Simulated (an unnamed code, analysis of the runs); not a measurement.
# Scatterers in a linear Ni chain, part 3 of 7

Aim: how strongly do single defects scatter electrons in this chain?

unnamed code; DFT LDA, plane waves, PAW; relaxation of a chain's period (the session's first sound run).

So far. Step 3 (Bands of the perfect wire): At the computed energy nearest the Fermi level there are 1 spin-up and 6 spin-down channels, and the thermal average gives 3.36 G₀. Step 4 (Relaxing the junction, 14 atoms, defect one Ni replaced …): The largest force component on a free atom ends at 0.018 eV/Å, under the limit of 0.03. Al ends nearest to Ni at 2.17 Å and Ni at 2.17 Å.

**5. Transmission between the leads, 14 atoms, defect one Ni replaced by Al**

This step: DFT LDA, plane waves, PAW; transmission of a junction in a chain (unnamed code).

The cell is now read as a scatterer between two semi-infinite leads, named by two sites one period apart. The scattering states in its self-consistent potential are matched to the leads' states at each energy. One point across is taken, as for a wire in vacuum.

File input.yaml:

```yaml
crystal:
  lattice:
    - [7.5, 0.0, 0.0]
    - [0.0, 7.5, 0.0]
    - [0.0, 0.0, 29.3302095691]
  atoms:
    - { symbol: Ni, position: [0.5, 0.5, 0.0], spin: 1.06 }
    - { symbol: Ni, position: [0.5, 0.5, 0.071560079], spin: 1.06 }
    - { symbol: Ni, position: [0.5, 0.5, 0.143120158], spin: 1.06 }
    - { symbol: Ni, position: [0.5, 0.5, 0.214680237], spin: 1.06 }
    - { symbol: Ni, position: [0.5, 0.5, 0.2847419924], spin: 1.06 }
    - { symbol: Ni, position: [0.5, 0.5, 0.3545538013], spin: 1.01 }
    - { symbol: Ni, position: [0.5, 0.5, 0.4258974058], spin: 0.64 }
    - { symbol: Al, position: [0.5, 0.5, 0.5] }
    - { symbol: Ni, position: [0.5, 0.5, 0.5741025942], spin: 0.64 }
    - { symbol: Ni, position: [0.5, 0.5, 0.6454461987], spin: 1.01 }
    - { symbol: Ni, position: [0.5, 0.5, 0.7152580076], spin: 1.06 }
    - { symbol: Ni, position: [0.5, 0.5, 0.785319763], spin: 1.06 }
    - { symbol: Ni, position: [0.5, 0.5, 0.856879842], spin: 1.06 }
    - { symbol: Ni, position: [0.5, 0.5, 0.928439921], spin: 1.06 }
magnetization:
  spin_polarized: true
kpoints:
  mp_grid: { grid: [1, 1, 5] }
scf:
  occupations: { method: fermi_dirac, width: 0.05 }
hamiltonian:
  xc: lda
output:
  transmission:
    e_range: [-2, 2]
    de: 0.035
    kmesh: [1, 1]
    reduced_basis: true
    leads: [[13, 0]]
  dos: { projected: true, e_range: [-4, 3] }
  write_potential: true
  write_density: true
  volumetric_format: npy
  elf: true
```

Launch:

```console
> dft run input.yaml --threads 4 --pin off --max-ram 8192MiB --backend cpu --events-out ev --progress --plain --runs-dir out
```

Numbers of over 12 decimals in the logs are rounded to 6 here.

What it wrote:

```text
[...]
Crystal: 14 atoms, lattice volume = 1649.824 Å³
Basis set: ecut = 420 eV, 32307 PW (Γ)
Bands: 150, of which v1, the nominal top of the filled ones, is band 119 counted from 1 (118 counted from 0)
Symmetry: 16 space group operations
[...]
k-points: 3 of 5
[...]
Starting moments: Σ|m| = 12.84 μB on 13 of 14 sites
[...]
SCF iter   1: F=—  HF=-75500.510349 eV  |F-HF|=—  |Δ(HF+E_count)|=         —  Δρ=3.01e-2 (↑3.01e-2 ↓1.12e-2)  dr2=2.30e1  dr2_m=2.84e0  M=15.856 μB ∫|m|=15.993 μB  β_m=0.30  ethr=3.10e-3  ⟨swp⟩=7.0  Hψ=3902  notcnv=0  defer=12
[...]
SCF iter  16: F=-75520.814766 eV  HF=-75520.814766 eV  |F-HF|=2.18e-8  |Δ(HF+E_count)|=  5.82e-10  Δρ=9.07e-7 (↑1.03e-7 ↓9.07e-7)  dr2=2.27e-8  dr2_m=2.68e-9  M=13.521 μB ∫|m|=13.931 μB  ethr=1.99e-11  ⟨swp⟩=12.8  Hψ=3589  notcnv=0
SCF 1 converged in 16 iterations: F = -75520.814766 eV  dr2 = 2.27e-8
[...]
transmission: 74 of 444 steps passed
transmission: 111 of 444 steps passed
[...]
transmission: 444 of 444 steps passed
SCF converged after 16 iterations
Magnetization: 13.5207 μB (125.2603 up, 111.7397 down)
Absolute magnetization: 13.9330 μB (∫|ρ↑−ρ↓|, with the PAW one-centre terms)
[...]
Per-site moments (μB) at R_I (Å): [(1.075107, 0.865785), (1.064641, 0.865785), (1.044596, 0.865785), (1.055947, 0.847657), (1.059368, 0.844633), (1.002081, 0.844633), (0.637895, 0.863166), (-0.010535, 0.896546), (0.637895, 0.863166), (1.002081, 0.844633), (1.059368, 0.844633), (1.055947, 0.847657), (1.044596, 0.865785), (1.064641, 0.865785)]
Free energy (F): -75520.814766 eV
[...]
Internal energy: -75520.437062 eV  (E = F + TS)
E sigma→0 (E₀):  -75520.625914 eV
Entropy (-TS):   -0.377704 eV (-26.979 meV/atom)
Fermi energy:    -3.038255 eV
[...]
--- Band table (eV; the first three rows and the last of 6) ---
  k-point 0 ↑: bands = [... 115 lower, -3.8048, -3.7980, -3.7947, -3.7122, -3.7122, -3.6863, -3.6163, -3.5397, ... 27 higher]
  k-point 1 ↑: bands = [... 115 lower, -3.8048, -3.7980, -3.7947, -3.6901, -3.6873, -3.6873, -3.6171, -3.5466, ... 27 higher]
  k-point 2 ↑: bands = [... 115 lower, -3.7979, -3.7947, -3.7571, -3.6932, -3.6519, -3.6519, -3.6383, -3.5616, ... 27 higher]
  k-point 2 ↓: bands = [... 115 lower, -3.0006, -2.9474, -2.9474, -2.8266, -2.6218, -2.5772, -2.5772, -2.5262, ... 27 higher]
--- Transmission ---
  basis      : 497 plane waves across, 37 finite elements along
  points     : 1, standing for a mesh of 1 x 1
[...]
crystal 0  : Ni1, at the sites [13, 0], period 2.0989 Å, over 14.69 Å; its Hamiltonian steps by up to 27.5 meV: too much for a lead, lay more layers or, if its atoms are ordered, name the step of that order
[...]
filled         : 21.6 meV over the level at which it is neutral
    channels       : 1.000000e0 up, 6.000000e0 down
[...]
junction   : crystal 0 to crystal 0, 0.36 to 27.59 Å
    transmission   : 9.697213e-1 up, 1.485236e0 down
    error estimate : 2.477357e-5 up, 1.469721e-3 down from the reduction of the transverse basis, at the most 3.372452e-3 at -0.600000 eV
    conductance    : 1.6840e14 S/m² at 300 K (1.6854e14 on every other energy)
    error estimate : 0.1 % from the energy spacing and 0.0 % from band edges of the leads and from resonances (wavevectors taken as independent; lower de), 0.0 % from the reduction of the transverse basis, 1.7 % from the steps of its leads' Hamiltonians or their offsets (lay more layers), 0.4 % from the distance to neutral
    resistance     : 4.3748e-4 Ω µm² beyond half of each lead's own
```

The job ended after 1.7 min (4 threads of AMD EPYC 7B13 (Zen 3), shared host; peak memory 4.5 GiB; 6.2 min of CPU time).

Numbers from this step:

```
energy at zero smearing                                       : -75520.6259 eV
total moment                                                  : 13.52 μB
absolute moment                                               : 13.93 μB
transmission at the energy nearest the Fermi level, spin up   : 0.9697
transmission at the energy nearest the Fermi level, spin down : 1.485
step of the lead's Hamiltonian                                : 27.5 meV
conductance of the junction                                   : 1.223 G₀
```

The transmission by energy, zero at the Fermi level:

```
energy (eV)  spin up  spin down
     -2.000     1.02      0.964
     -1.790     1.03       1.00
     -1.615     1.13       1.06
     -1.405     1.18       1.06
     -1.195     1.24       1.16
     -0.985     1.62       1.28
     -0.845     1.87       1.36
     -0.810     1.82       1.38
     -0.600     1.06       1.44
     -0.390    0.993       1.42
     -0.320    1.000       1.41
     -0.215    0.995       1.43
     -0.040    0.975       1.52
     -0.005    0.970       1.49
      0.205    0.939       1.38
      0.415    0.910       1.25
      0.590    0.888       1.24
      0.800    0.863      0.893
      1.010    0.839      0.860
      1.185    0.819      0.836
      1.395    0.794      0.809
      1.605    0.768      0.784
      1.815    0.741      0.759
```

Table of open channels of the lead by energy, zero at the Fermi level:

```
energy (eV)  spin up  spin down
     -2.000        3          3
     -1.790        4          3
     -1.615        4          3
     -1.405        6          4
     -1.195        6          4
     -0.985        6          4
     -0.810        4          4
     -0.600        3          6
     -0.390        1          6
     -0.215        1          6
     -0.005        1          6
      0.205        1          4
      0.415        1          4
      0.590        1          3
      0.800        1          1
      1.010        1          1
      1.185        1          1
      1.395        1          1
      1.605        1          1
      1.815        1          1
```

Projected DOS an atom over height of the atomic layer and energy from the Fermi level. Layers: Ni Ni Ni Ni Ni Ni Ni Al Ni Ni Ni Ni Ni Ni (hydrogen named only where alone); broadened by a Gaussian of 0.15 eV, since few k-points sample the long cell.

Ten even steps from '0' (0.08 states/eV) to '9' (6.97 states/eV), each cell a mean:
```
00000003000000
00000000000000
00000000000000
11111000001111
11122100012211
33222330332223
34433460643344
44543450543454
66665790975666
56556590956556
65755550555575
66565640465656
45455430345545
33323220223233
32223210123222
11122210122211
11110100010111
11100100010011
21112100012111
00011100011100
00000000000000
00000000000000
```
Columns: height of the atomic layer (Å) from 0 to 27.2; rows upwards: energy from the Fermi level (eV) from -3.98 to 1.47.

Spin density in the ca plane at fractional y = 0.500, with atoms of Ni and Al within 0.2 Å of it.

Ten even steps from '0' (0.0 e/Å³) to '9' (3.2 e/Å³), each cell a mean:
```
00000000000000000000000000000000000000000000
00000000000000000000000000000000000000000000
00000000000000000000000000000000000000000000
00000000000000000000000000000000000000000000
00000000000000000000000000000000000000000000
00000000000000000000000000000000000000000000
00000000000000000000000000000000000000000000
00000000000000000000000000000000000000000000
00110001100001100001000000000001000011000011
02960006930018710016200000000026200169200396
01530003520014300013100000000013100034100153
00000000000000000000000000000000000000000000
00000000000000000000000000000000000000000000
00000000000000000000000000000000000000000000
00000000000000000000000000000000000000000000
00000000000000000000000000000000000000000000
00000000000000000000000000000000000000000000
00000000000000000000000000000000000000000000
00000000000000000000000000000000000000000000
00000000000000000000000000000000000000000000
```
Columns run along c (16.0 Å, from fractional 0.19 to 0.74 of the cell), rows up along a (7.5 Å). Atoms in or near the plane, at fractional coordinates: Ni at (0.21, 0.50), Ni at (0.28, 0.50), Ni at (0.35, 0.50), Ni at (0.43, 0.50), Al at (0.50, 0.50), Ni at (0.57, 0.50), Ni at (0.65, 0.50), Ni at (0.72, 0.50).

ELF in the ca plane at fractional y = 0.500, with atoms of Ni and Al within 0.2 Å of it. It is the smooth field of the valence electrons, not physical close to the nuclei.

Ten even steps from '0' (0.00) to '9' (0.79), each cell a mean:
```
00000000000000000000000000000000000000000000
00000000000000000000000000000000000000000000
00000000000000000000000000000000000000000000
11111111111111111101111111111111111111111111
22222222222222222111123332333211112222222222
32222322223322223222235665665322223222233222
32223332223322223322246887887422223222233222
22222322222322223222237986897322223222233222
23442224432234432234436942496344322344322344
25763236853247742258635717265358532367422586
24653235642236532246535824276346422356322465
22332323322323322223336974797333222233232233
32222322223322223222237997997422223222233222
32223332223332233222246776776422223322233222
22222222222222222222234444444322222222222222
11111111111111111111112211122111111111111111
00000000000000000000000000000000000000000000
00000000000000000000000000000000000000000000
00000000000000000000000000000000000000000000
00000000000000000000000000000000000000000000
```
Columns run along c (16.0 Å, from fractional 0.19 to 0.74 of the cell), rows up along a (7.5 Å). Atoms in or near the plane, at fractional coordinates: Ni at (0.21, 0.50), Ni at (0.28, 0.50), Ni at (0.35, 0.50), Ni at (0.43, 0.50), Al at (0.50, 0.50), Ni at (0.57, 0.50), Ni at (0.65, 0.50), Ni at (0.72, 0.50).

Electrostatic potential energy in the ca plane at fractional y = 0.500, with atoms of Ni and Al within 0.2 Å of it. With pseudopotentials it is smooth inside the atoms' cores, unlike the true potential.

Values in eV, 11 rows by 16 columns, each cell a mean:
```
  2   2   2   2   2   2   2   2   2   2   2   2   2   2   2   2
  2   2   2   2   2   2   2   2   1   1   2   2   2   2   2   2
  2   2   2   2   2   2   2   1   1   0   1   2   2   2   2   2
 -1  -1  -1  -1  -1  -1  -1  -1  -2  -5  -1  -2   0  -2   0  -2
-26 -26 -25 -28 -24 -29 -21 -31 -12 -18 -12 -38 -12 -39 -13 -39
-45 -45 -43 -47 -42 -48 -38 -51 -16 -13 -23 -61 -25 -62 -27 -63
-15 -15 -14 -16 -14 -17 -12 -18  -9 -15  -7 -23  -7 -23  -7 -23
  1   1   1   1   1   0   1   0  -1  -2   0   0   1   0   1   0
  2   2   2   2   2   2   2   2   1   1   1   2   2   2   2   2
  2   2   2   2   2   2   2   2   2   1   2   2   2   2   2   2
  2   2   2   2   2   2   2   2   2   2   2   2   2   2   2   2
```
Columns run along c (16.0 Å, from fractional 0.19 to 0.74 of the cell; values clipped at the 3rd and 97th percentile), rows up along a (7.5 Å). Atoms in or near the plane, at fractional coordinates: Ni at (0.21, 0.50), Ni at (0.28, 0.50), Ni at (0.35, 0.50), Ni at (0.43, 0.50), Al at (0.50, 0.50), Ni at (0.57, 0.50), Ni at (0.65, 0.50), Ni at (0.72, 0.50).

By hand: the program gives 1.6840 × 10^14 S/m² over the cell's cross-section of 56.25 Å² = 5.625 × 10^-19 m², so one cell conducts 9.472 × 10^-5 S. Divided by G0 = 2e²/h = 7.748 × 10^-5 S this is 1.22 G0, a resistance of 10.6 kΩ.

The conductance is 1.22 G₀, with 1 spin-up and 6 spin-down channels open in the lead. The lead's Hamiltonian steps by 27.5 meV, which the program calls too much for a lead.

**6. Landauer integrals, 14 atoms**

This step: Landauer integrals over the computed T(E), interpolated linearly between its energies (analysis of the runs above).

Conductance and thermopower are moments of T(E) over the thermal window; sliding the window along E stands for a gate that leaves T(E) rigid.

This step gave:

* conductance at 300 K, interpolated from T(E): 1.222 G₀
* thermopower at 300 K: 1.464 μV/K
* Lorenz number over L0: 0.9911
* spin polarisation of the transmission: -20.88 %

T(E) held rigid; rough near sharp steps of T(E). Table of conductance at 300 K by shift of the leads' level:

```
shift of the leads' level (eV)  conductance at 300 K (G₀)
                         -1.65                       1.08
                         -1.55                       1.12
                         -1.45                       1.13
                         -1.40                       1.12
                         -1.30                       1.15
                         -1.20                       1.20
                         -1.10                       1.29
                         -1.05                       1.35
                         -0.95                       1.50
                         -0.85                       1.59
                         -0.75                       1.51
                         -0.65                       1.36
                         -0.60                       1.27
                         -0.50                       1.18
                         -0.40                       1.20
                         -0.30                       1.21
                         -0.20                       1.21
                         -0.15                       1.22
                         -0.05                       1.23
                          0.05                       1.21
                          0.15                       1.18
                          0.20                       1.16
                          0.30                       1.12
                          0.40                       1.09
                          0.50                       1.07
                          0.60                       1.06
                          0.65                       1.02
                          0.75                      0.895
                          0.85                      0.871
                          0.95                      0.857
                          1.05                      0.845
                          1.10                      0.838
                          1.20                      0.826
                          1.30                      0.813
                          1.40                      0.801
                          1.45                      0.795
                          1.55                      0.783
                          1.65                      0.771
```

T(E) held rigid; rough near sharp steps of T(E). The thermopower at 300 K by shift of the leads' level:

shift of the leads' level (eV), thermopower at 300 K (μV/K) and a bar from the least value:
```
     -1.6       -2.3 ##########
     -1.4       -0.3 #############
     -1.2       -4.0 #######
     -1.0       -7.9 
     -0.8        3.6 ####################
     -0.6        9.4 ##############################
     -0.4       -0.7 ############
     -0.2       -0.5 #############
      0.0        1.5 ################
      0.2        2.3 ##################
      0.4        2.0 #################
      0.6        2.5 ##################
      0.8        2.0 #################
      1.0        1.1 ################
      1.2        1.1 ################
      1.4        1.1 ################
      1.6        1.2 ################
```

The two levels move by half the bias each and T(E) is held rigid. The current from the zero-bias T(E) by bias:

```
bias (V)  current from the zero-bias T(E) (μA)
   0.000                                     0
   0.100                                  9.46
   0.200                                  18.9
   0.300                                  28.2
   0.400                                  37.4
   0.500                                  46.6
   0.600                                  55.6
   0.700                                  64.6
   0.800                                  73.5
   0.900                                  82.3
   1.000                                  91.1
   1.100                                  99.8
   1.200                                   109
   1.300                                   118
   1.400                                   127
   1.500                                   136
   1.600                                   146
   1.700                                   155
   1.800                                   165
   1.900                                   174
   2.000                                   183
```

By hand, Mott's formula: S = −(π²k²T/3e) d ln T/dE, and π²k²T/3e = 7.33 μV/K × eV at 300 K. The computed T is 2.45 at -0.075 eV and 2.40 at +0.065 eV (both spins added), so d ln T/dE ≈ -0.136 per eV and S ≈ 0.995 μV/K, against 1.46 from the integrals.

The thermopower is 1.46 μV/K. The Lorenz ratio is 0.99, where the Wiedemann-Franz law gives 1. Moving the level by up to 0.1 eV either way gives -0.76 to 1.8 μV/K.

(Part 3 of 7 ends here.)

[Logs are printed without paths, hosts, clocks, repeated set-up lines and the standing remarks that a program may print on its own settings, such as how far it seeks lower states.]

[Hosts, paths, dates, database ids (printed as entryN), source tags and the programs' standing remarks are cut or masked in the printed files.]
